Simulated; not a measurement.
# Ionisation potential and electron affinity of ZrS2/ZrSe2 (heterobilayer)

Wanted: ionisation potential and electron affinity of ZrS2/ZrSe2 (heterobilayer) from density functionals and G0W0.

Calculated with an electronic-structure code; density functionals and G0W0, plane waves, PAW, Coulomb interaction cut off across the vacuum.

### 1. The structure

The cell holds 6 atoms: 2 Zr, 2 S and 2 Se. Cell: a = 3.701 Å, b = 3.701 Å, c = 41.300 Å, α = 90.0°, β = 90.0°, γ = 120.0°. Regions: layer 1 (ZrS2), 3 atoms (1 Zr and 2 S); layer 2 (ZrSe2), 3 atoms (1 Zr and 2 Se). Vacuum lies along c.

The structure was relaxed with PBE-D3(BJ). The runs that relaxed it are not among those shown. The Coulomb interaction is cut off across the vacuum.

### 2. PBE, 6×6×1 mesh

Levels along a band path, at the cheap level, show where the edges lie and whether the meshes to come will hold them.

This step: DFT, PBE, plane waves, PAW; PAW set soft_1.

File input.yaml:

```yaml
crystal:
  lattice:
    - [3.7013494777, 0.0, 0.0]
    - [-1.8506747389, 3.205462676, 0.0]
    - [0.0, 0.0, 41.3]
  atoms:
    - { symbol: Zr, position: [0.0, 0.0, 0.4252441365] }
    - { symbol: S, position: [0.3333333333, 0.6666666667, 0.4598859232] }
    - { symbol: S, position: [0.6666666667, 0.3333333333, 0.3905660921] }
    - { symbol: Zr, position: [0.3333333333, 0.6666666667, 0.570327652] }
    - { symbol: Se, position: [0.0, 0.0, 0.6094339079] }
    - { symbol: Se, position: [0.6666666667, 0.3333333333, 0.5313117805] }
  periodic: [true, true, false]
kpoints:
  mp_grid: { grid: [6, 6, 1] }
  band_path:
    path:
      - [0, 0, 0]
      - [0.5, 0, 0]
      - [0.3333333333333, 0.3333333333333, 0]
      - [0, 0, 0]
    npoints: 10
hamiltonian:
  xc: pbe
  pseudopotentials: { kind: paw, paw: { folder: soft_1 } }
scf:
  occupations: { method: fermi_dirac, width: 0.02 }
  n_extra_bands: 6
output:
  eigenvalues: true
  write_density: true
  write_potential: true
  elf: true
  volumetric_format: npy
```

On the command line:

```
dft run input.yaml --threads 8 --pin off --max-ram 17510MiB --backend cpu --events-out ev --progress --plain --runs-dir out
```

Numbers of over 12 decimals in the logs are rounded to 6 here.

What it wrote:

```text
scf.n_extra_bands = 6 over 34 filled bands (N_el = 68.0): the run solves 40 bands
Engine: dft, aarch64-unknown-linux-gnu
Pseudopotentials: kind: paw
Pseudopotential: Zr, paw, valence charge 12, recommended cutoff 420 eV (normal), soft_1/Zr.paw
Pseudopotential: S, paw, valence charge 6, recommended cutoff 420 eV (normal), soft_1/S.paw
Pseudopotential: Se, paw, valence charge 16, recommended cutoff 420 eV (normal), soft_1/Se.paw
Functional definition: PBE
  parameter kappa = 0.804
  parameter beta = 0.066725
  exchange = pbe_x(kappa = kappa, mu = beta*pi^2/3)
  correlation = pbe_c(beta = beta)
Crystal: 6 atoms, lattice volume = 490.005 Å³
Basis set: ecut = 420 eV, 9631 PW (Γ)
Bands: 40, of which v1, the nominal top of the filled ones, is band 34 counted from 1 (33 counted from 0)
Symmetry: 6 space group operations
Space group: P3m1 (ITA 156), of the structure as read, at distance tolerance 7.9e-5 Å
k-points: 7 of 36 (time reversal used)
Non-local potential: Zr, projectors of the file, l = 0: 3, l = 1: 2, l = 2: 2, l = 3: 1
Non-local potential: S, projectors of the file, l = 0: 2, l = 1: 2, l = 2: 1
Non-local potential: Se, projectors of the file, l = 0: 2, l = 1: 2, l = 2: 3, l = 3: 1
PAW form: soft (Blöchl's): semilocal exchange-correlation on the pseudo side does not see the compensation charge
PAW one-centre angular grid: Zr, 590 points (default); XC on 64 Gauss nodes
PAW one-centre angular grid: S, 110 points (default); XC on 64 Gauss nodes
PAW one-centre angular grid: Se, 590 points (default); XC on 64 Gauss nodes
Initial wavefunctions: pseudopotential atomic-orbital guess
Functional: x = pbe(κ = 0.804, μ = 0.219515), c = pbe(β = 0.066725)
SCF iter   1: F=—  HF=-21119.936137 eV  |F-HF|=—  |Δ(HF+E_count)|=         —  Δρ=2.41e-2  dr2=4.51e0  ethr=3.10e-3  ⟨swp⟩=12.1  Hψ=1622  notcnv=0
preconditioner: auto → Resta (q_TF=auto, 1.963 Å⁻¹)  ε∞=2.5  [insulator: Δε(μ)=0.728 eV  Ē_g=7.723 eV  σ=0.020 eV  W_gap=1.00  n_scr=30 (ndim 8)  ℏωp=9.5 eV  f_vac=0.691  D(μ)=0.00/eV (n_scr^D=0)  ε∞_Penn≈2.5  vacuum switching on, ρ_ref=4.3e-3 e/Å³]
SCF iter   2: F=—  HF=-21118.748250 eV  |F-HF|=—  |Δ(HF+E_count)|=    1.19e0  Δρ=9.76e-3  dr2=6.87e-1  ethr=3.10e-3  ⟨swp⟩=4.1  Hψ=583  notcnv=0  defer=10
preconditioner: auto → LDOS  [insulator: Δε(μ)=0.164 eV  Ē_g=6.981 eV  σ=0.020 eV  W_gap=0.96  n_scr=30 (ndim 8)  ℏωp=9.5 eV  f_vac=0.691  D(μ)=0.31/eV (n_scr^D=4)  ε∞_Penn≈2.8  β→1.0]
SCF iter   3: F=—  HF=-21118.810931 eV  |F-HF|=—  |Δ(HF+E_count)|=   6.27e-2  Δρ=6.20e-3  dr2=8.23e-1  ethr=1.01e-3  ⟨swp⟩=5.3  Hψ=752  notcnv=0  defer=10
SCF iter   4: F=—  HF=-21118.656748 eV  |F-HF|=—  |Δ(HF+E_count)|=   1.54e-1  Δρ=1.93e-3  dr2=4.51e-2  ethr=1.01e-3  ⟨swp⟩=3.9  Hψ=520  notcnv=0  defer=9
SCF iter   5: F=—  HF=-21118.652474 eV  |F-HF|=—  |Δ(HF+E_count)|=   4.27e-3  Δρ=7.28e-4  dr2=1.10e-2  ethr=6.63e-5  ⟨swp⟩=4.1  Hψ=550  notcnv=0  defer=8
SCF iter   6: F=—  HF=-21118.651072 eV  |F-HF|=—  |Δ(HF+E_count)|=   1.40e-3  Δρ=1.74e-4  dr2=4.53e-4  ethr=1.62e-5  ⟨swp⟩=3.1  Hψ=513  notcnv=0  defer=8
SCF iter   7: F=—  HF=-21118.651086 eV  |F-HF|=—  |Δ(HF+E_count)|=   1.38e-5  Δρ=8.97e-5  dr2=1.19e-4  ethr=6.67e-7  ⟨swp⟩=3.1  Hψ=493  notcnv=0  defer=8
SCF iter   8: F=—  HF=-21118.651113 eV  |F-HF|=—  |Δ(HF+E_count)|=   2.68e-5  Δρ=5.46e-5  dr2=1.52e-4  ethr=1.75e-7  ⟨swp⟩=3.1  Hψ=460  notcnv=0  defer=8
SCF iter   9: F=—  HF=-21118.651100 eV  |F-HF|=—  |Δ(HF+E_count)|=   1.32e-5  Δρ=1.63e-5  dr2=2.42e-5  ethr=1.75e-7  ⟨swp⟩=2.1  Hψ=350  notcnv=0  defer=8
SCF iter  10: F=—  HF=-21118.651261 eV  |F-HF|=—  |Δ(HF+E_count)|=   1.62e-4  Δρ=9.41e-6  dr2=6.93e-6  ethr=3.56e-8  ⟨swp⟩=2.3  Hψ=360  notcnv=0  defer=8
SCF iter  11: F=—  HF=-21118.651260 eV  |F-HF|=—  |Δ(HF+E_count)|=   8.15e-7  Δρ=5.24e-6  dr2=6.01e-7  ethr=1.02e-8  ⟨swp⟩=2.7  Hψ=377  notcnv=0  defer=8
SCF iter  12: F=-21118.651260 eV  HF=-21118.651260 eV  |F-HF|=3.02e-8  |Δ(HF+E_count)|=   6.36e-8  Δρ=2.24e-6  dr2=5.50e-8  ethr=1.47e-10  ⟨swp⟩=11.9  Hψ=1295  notcnv=0
SCF 1 converged in 12 iterations: F = -21118.651260 eV  dr2 = 5.50e-8
[...]
NSCF: frozen V_eff on 31 k-points
WARN: The output density's exchange-correlation potential varies sharply where the density is thin. Do not read a vacuum level from v_tot or v_xc, or from such a field of the output density. On a cell that repeats whose density bears no net charge and no dipole along the vacuum's axis use v_es (v_loc + v_h of the components); under efield.dipole_correction with no amplitude use v_es + v_field, which holds any externa [...]
SCF converged after 12 iterations
Free energy (F): -21118.651260 eV
Harris-Foulkes:  -21118.651260 eV  (|F-HF|=3.02e-8)
Internal energy: -21118.650995 eV  (E = F + TS)
E sigma→0 (E₀):  -21118.651128 eV
Entropy (-TS):   -0.000266 eV (-0.044 meV/atom)
Fermi energy:    -5.344090 eV
--- Per-component energies (eV) ---
  E_band       = -2008.600443
  E_kinetic    = 1064.897756
  E_local      = -243910.338946  (includes V_loc(G=0)·N_el)
  E_nonlocal   = -494.733134
  E_hartree    = 121314.045093
  E_xc         = -659.476025
  E_vxc        = -714.206060  (∫ρ·V_xc dr)
  E_paw        = -11403.571639  (= ΣΔE_a)
  E_vpaw       = -582.346748  (= ΣTr[D̂ρ^β])
  E_aug_tail   = -0.000797  (compensation charges beyond the density's cutoff)
  E_ewald      = 112970.526698
  E_smearing   = -0.000266  (= −TS)
  E_closure    = 0.000000  (closes the sum)
  Σ components = -21118.651260   (vs F -21118.651260, Δ=0.00e0)
--- Band table (eV; the first three rows and the last of 7) ---
  k-point 0: bands = [... 30 lower, -6.4963, -6.4104, -5.4361, -5.4361, -4.7768, -4.7768, -4.3790, -4.3790, ... 2 higher]
  k-point 1: bands = [... 30 lower, -7.0483, -6.8325, -6.2145, -6.1473, -4.7309, -4.4960, -4.0645, -3.5932, ... 2 higher]
  k-point 2: bands = [... 30 lower, -7.4439, -7.1619, -6.8004, -6.5335, -5.0613, -5.0088, -3.3517, -3.0390, ... 2 higher]
  k-point 6: bands = [... 30 lower, -7.9523, -7.7724, -7.7704, -7.4762, -4.1318, -3.4877, -3.3049, -3.2702, ... 2 higher]
```

Elapsed: 7 s, on 8 threads of Arm Neoverse V1, shared host; peak memory 1.4 GiB; 53 s of CPU time.

Reading the cycles: dr2 is the Hartree energy of the density residual (eV), the measure of convergence; HF is the Harris–Foulkes estimate of the energy, which meets the free energy F at convergence.

Numbers from this step:

```yaml
filled_bands: 34
gap: 0.1950 eV
valence_top_at: Γ
conduction_bottom_at: M
least_direct_gap: 0.6593 eV
cell_height: 41.3 Å
thickness_between_outer_atoms: 9.039 Å
ionisation_potential_top_face: 5.397 eV
electron_affinity_top_face: 5.202 eV
```

The gap is indirect, with the least direct gap 0.46 eV higher.

Table of planar mean of the electrostatic potential energy by height above the sheet's middle:

| height above the sheet's middle (Å) | planar mean of the electrostatic potential energy (eV) |
| --- | --- |
| -11.0 | 0.0386 |
| -10.5 | 0.0386 |
| -10.0 | 0.0386 |
| -9.5 | 0.0386 |
| -9.0 | 0.0385 |
| -8.5 | 0.0383 |
| -8.0 | 0.0378 |
| -7.5 | 0.0352 |
| -7.0 | 0.0227 |
| -6.5 | -0.0370 |
| -6.0 | -0.327 |
| -5.5 | -1.77 |
| -5.0 | -7.56 |
| -4.5 | -11.5 |
| -4.0 | -12.3 |
| -3.5 | -15.9 |
| -3.0 | -18.3 |
| -2.5 | -14.1 |
| -2.0 | -12.3 |
| -1.5 | -10.7 |
| -1.0 | -5.08 |
| -0.5 | -1.26 |
| 0.0 | -1.12 |
| 0.5 | -4.17 |
| 1.0 | -6.76 |
| 1.5 | -7.87 |
| 2.0 | -10.5 |
| 2.5 | -15.6 |
| 3.0 | -18.0 |
| 3.5 | -13.2 |
| 4.0 | -9.58 |
| 4.5 | -7.03 |
| 5.0 | -6.42 |
| 5.5 | -2.40 |
| 6.0 | -0.537 |
| 6.5 | -0.148 |
| 7.0 | -0.0626 |
| 7.5 | -0.0440 |
| 8.0 | -0.0398 |
| 8.5 | -0.0388 |
| 9.0 | -0.0386 |
| 9.5 | -0.0386 |
| 10.0 | -0.0386 |
| 10.5 | -0.0386 |
| 11.0 | -0.0386 |

### 3. HSE06, 6×6×1 mesh

HSE06 mixes in a quarter of exact exchange at short range. Exchange couples all pairs of k points, which makes a full band path dear, so levels are read on the mesh and at chosen points.

This step: DFT, HSE06, plane waves, PAW; PAW set soft_1.

Edit input.yaml of step 2 so:

```diff
@@ -16,13 +16,9 @@
   band_path:
-    path:
-      - [0, 0, 0]
-      - [0.5, 0, 0]
-      - [0.3333333333333, 0.3333333333333, 0]
-      - [0, 0, 0]
-    npoints: 10
+    path: [[0.0, 0.0, 0.0], [0.5, 0.0, 0.0], [0.3333333333, 0.3333333333, 0.0]]
+    npoints: 1
 hamiltonian:
-  xc: pbe
+  xc: hse06
   pseudopotentials: { kind: paw, paw: { folder: soft_1 } }
 scf:
-  occupations: { method: fermi_dirac, width: 0.02 }
+  occupations: { method: fixed }
   n_extra_bands: 6
@@ -30,5 +26 @@
   eigenvalues: true
-  write_density: true
-  write_potential: true
-  elf: true
-  volumetric_format: npy
```

What it wrote:

```text
[...]
davidson cushion auto → on  (no smearing: the cushion is to keep the highest requested band from converging to the state above it; pin scf.eigensolver.cushion to override)
Crystal: 6 atoms, lattice volume = 490.005 Å³
Basis set: ecut = 420 eV, 9631 PW (Γ)
Bands: 40, of which v1, the nominal top of the filled ones, is band 34 counted from 1 (33 counted from 0)
[... 1 set-up line left out ...]
[...]
k-points: 7 of 36 (time reversal used)
[...]
iter 1 solved again at ethr=6.56e-3 eV; its pass at ethr=1.00e-1 eV (dr2=4.46e0 eV) is discarded
[...]
SCF iter  12: F=-21118.649802 eV  HF=-21118.649805 eV  |F-HF|=2.06e-6  |Δ(HF+E_count)|=   3.09e-6  Δρ=1.40e-5  dr2=2.68e-6  ethr=8.08e-9  ⟨swp⟩=4.3  Hψ=953  notcnv=0
SCF 1 stopped early in 12 iterations: F = -21118.649802 eV  dr2 = 2.68e-6
[...]
NSCF: frozen V_eff on 3 k-points
hybrid SCF converged: 2 outer / 13 inner (+12 warm-up), last move |dexx| = 2.20e-6 eV, tail = 1.33e-7 eV
Stability not checked: this state was not tested for a lower state beside it, because the functional holds exact exchange (a hybrid, or Hartree-Fock), whose exchange loop this test does not read (fock_operator; see scf.lower_state_search)
Free energy (F): -21127.934974 eV
Frozen-core exchange: fock
[...]
Internal energy: -21127.934974 eV  (E = F + TS)
E sigma→0 (E₀):  -21127.934974 eV
Fermi energy:    -5.950401 eV
[...]
--- Band table (eV; the first three rows and the last of 7) ---
  k-point 0: bands = [... 30 lower, -7.1656, -7.0148, -5.9504, -5.9504, -4.5317, -4.5317, -4.1445, -4.1445, ... 2 higher]
  k-point 1: bands = [... 30 lower, -7.7374, -7.5078, -6.8118, -6.6818, -4.5118, -4.2847, -3.7695, -3.3077, ... 2 higher]
  k-point 2: bands = [... 30 lower, -8.2229, -7.8950, -7.4706, -7.1740, -4.8971, -4.8449, -2.9480, -2.6167, ... 2 higher]
  k-point 6: bands = [... 30 lower, -8.8341, -8.5589, -8.5501, -8.2711, -3.8097, -3.1375, -2.9198, -2.8791, ... 2 higher]
  the weakly bound empty levels are not read free of the cell's end (exact_exchange)
```

The job ended after 99 s (8 threads; peak memory 8.7 GiB).

This step gave:

```yaml
gap: 0.8264 eV
valence_top_at: Γ
conduction_bottom_at: M
least_direct_gap: 1.419 eV
cell_height: 41.3 Å
thickness_between_outer_atoms: 9.039 Å
ionisation_potential_top_face: 5.930 eV
electron_affinity_top_face: 5.104 eV
exact_exchange_fraction: 0.25
```

The gap stands +0.63 eV against PBE.

### 4. G0W0@PBE, 326 bands, 6×6×1 mesh

G0W0 replaces the xc potential by the self-energy, built once from these orbitals. Only a window of levels is corrected, while the sums run over the empty bands that the input names. This step takes PAW set soft_1 files.

This step: G0W0 on PBE, plane waves, PAW; PAW set soft_1.

Edit input.yaml of step 3 so:

```diff
@@ -15,7 +15,4 @@
   mp_grid: { grid: [6, 6, 1] }
-  band_path:
-    path: [[0.0, 0.0, 0.0], [0.5, 0.0, 0.0], [0.3333333333, 0.3333333333, 0.0]]
-    npoints: 1
 hamiltonian:
-  xc: hse06
+  xc: pbe
   pseudopotentials: { kind: paw, paw: { folder: soft_1 } }
@@ -23,4 +20,7 @@
   occupations: { method: fixed }
-  n_extra_bands: 6
-output:
-  eigenvalues: true
+gw:
+  n_empty_bands: 292
+  ecut_chi: 41
+  qp_bands: [v2, c2]
+  qp_kpoints: band_edges
+  screening: { model: contour_deformation }
```

What it wrote:

```text
[...]
Crystal: 6 atoms, lattice volume = 490.005 Å³
Basis set: ecut = 420 eV, 9631 PW (Γ)
Bands: 41, of which v1, the nominal top of the filled ones, is band 34 counted from 1 (33 counted from 0)
[... 1 set-up line left out ...]
[...]
k-points: 7 of 36 (time reversal used)
[...]
1    36     -4.4952   -10.3908    -4.3315   -15.4276  0.6991    -3.7517    -3.7899  root
[...]
3    33     -7.0781   -17.2251     2.4621   -14.5970  0.6888    -7.2458    -7.2440  root
     3    34     -6.5067   -17.4553     2.2170   -15.1220  0.7035    -6.6236    -6.6230  root
     3    35     -5.2403   -10.2336    -3.7768   -14.6337  0.7092    -4.5919    -4.6170  root
     3    36     -5.2042   -10.1163    -3.9594   -14.8054  0.7078    -4.4342    -4.4745  root
[key lines of the parts left out:]
SCF converged after 12 iterations
Free energy (F): -21118.651215 eV
Fermi energy:    -5.434620 eV
```

It took 2.1 min on 8 threads; peak memory 6.1 GiB; 16 min of CPU time.

This step gave:

| Property | Result |
| --- | --- |
| bands summed | 326 |
| plane waves in the screening matrix | 253 |
| G0W0 gap on the mesh | 0.8020 eV |
| k of the valence top | 0, 0, 0 |
| k of the conduction bottom | 0, -0.5, 0 |
| starting gap on the mesh | 0.1943 eV |
| least direct G0W0 gap on the computed points | 1.509 eV |

The gap on the mesh goes from 0.19 eV to 0.80 eV, a correction of +0.61 eV. Between the two edge states, bare exchange in place of the xc potential would open the gap by 6.10 eV, and correlation takes back 5.49 eV.

### 5. G0W0@PBE, 756 bands, 6×6×1 mesh

Bands and screening cutoff are moved together, since each hides the error of the other.

Edit input.yaml of step 4 so:

```diff
@@ -20,5 +20,6 @@
   occupations: { method: fixed }
+  convergence: { dr2_threshold: 1.0e-10 }
 gw:
-  n_empty_bands: 292
-  ecut_chi: 41
+  n_empty_bands: 722
+  ecut_chi: 75.0
   qp_bands: [v2, c2]
```

What it wrote:

```text
[...]
Crystal: 6 atoms, lattice volume = 490.005 Å³
Basis set: ecut = 420 eV, 9631 PW (Γ)
Bands: 41, of which v1, the nominal top of the filled ones, is band 34 counted from 1 (33 counted from 0)
[... 1 set-up line left out ...]
[...]
k-points: 7 of 36 (time reversal used)
[...]
1    36     -4.4952   -10.3908    -4.5594   -15.4276  0.6940    -4.0028    -4.0178  root
[...]
3    33     -7.0781   -17.2251     2.2255   -14.5970  0.6822    -7.4921    -7.4807  root
     3    34     -6.5067   -17.4552     1.9516   -15.1220  0.6971    -6.8973    -6.8883  root
     3    35     -5.2403   -10.2336    -3.9904   -14.6337  0.7043    -4.8215    -4.8306  root
     3    36     -5.2042   -10.1163    -4.1702   -14.8055  0.7026    -4.6683    -4.6853  root
[key lines of the parts left out:]
SCF converged after 15 iterations
Free energy (F): -21118.651215 eV
Fermi energy:    -5.434580 eV
```

The job ended after 14 min (8 threads; peak memory 14 GiB; 1.7 h of CPU time).

Numbers from this step:

```yaml
bands_summed: 756
plane_waves_in_the_screening_matrix: 761
g0w0_gap_on_the_mesh: 0.8935 eV
k_of_the_valence_top: 0, 0, 0
k_of_the_conduction_bottom: 0, -0.5, 0
starting_gap_on_the_mesh: 0.1943 eV
least_direct_g0w0_gap_on_the_computed_points: 1.590 eV
```

Against the run with 6×6×1 mesh, 292 empty bands, screening to 41 eV, PAW set soft_1 files, the gap moves by +0.09 eV.

### 6. Edges on one scale

Energies in eV below the vacuum level of the top face. Times are wall times on 8 threads of Arm Neoverse V1, shared host, good to a factor of about two.

```
              level   mesh  ionisation potential  electron affinity  difference     time
                PBE  6×6×1                  5.40               5.20        0.19      7 s
              HSE06  6×6×1                  5.93               5.10        0.83     99 s
G0W0@PBE, 326 bands  6×6×1                  5.38               4.58        0.80  2.1 min
G0W0@PBE, 756 bands  6×6×1                  5.69               4.79        0.89   14 min
```

### 7. Summary of results

```yaml
pbe: IP 5.40 eV, EA 5.20 eV
hse06: IP 5.93 eV, EA 5.10 eV
g0w0_pbe_756_bands_short_of_the_band_limit: IP 5.69 eV, EA 4.79 eV
estimated_g0w0_limit: IP 5.92 eV, EA 4.96 eV
known_limits: not at the basis limit; coarse mesh for a sheet; no spin-orbit coupling
```

In words: From 326 to 756 bands the ionisation potential grows by +0.31 eV while the gap changes by +0.09 eV. A line in one over the bands estimates limits of 5.92 eV and 4.96 eV. Against PBE, G0W0 at that limit moves the valence edge by −0.52 eV and the conduction edge by +0.25 eV. The sheet has a dipole: the vacuum levels of its two faces differ (by 0.08 eV in one of the runs), so the bottom face's values shift. Absolute G0W0 levels, the valence edge above all, usually converge more slowly with bands than the gap, and all values hold for this one mesh. The mesh in the plane is coarse for a sheet; gap and any exciton binding can still move on denser ones. The many-body steps are scalar-relativistic: spin-orbit coupling is not in them.

[Paths, hosts, dates, memory and timing lines, banners, echoed tables and standing remarks are left out of the program output.]

[Logs are printed without paths, hosts, clocks, repeated set-up lines and the standing remarks that a program may print on its own settings, such as how far it seeks lower states.]

[Runs of the session that timed out or met a known fault of the program may be left out.]

[Cells called generated may have been cut or substituted from an entry of the Crystallography Open Database or the Materials Project.]

[Hosts, paths, dates, database ids (printed as entryN), source tags and the programs' standing remarks are cut or masked in the printed files.]
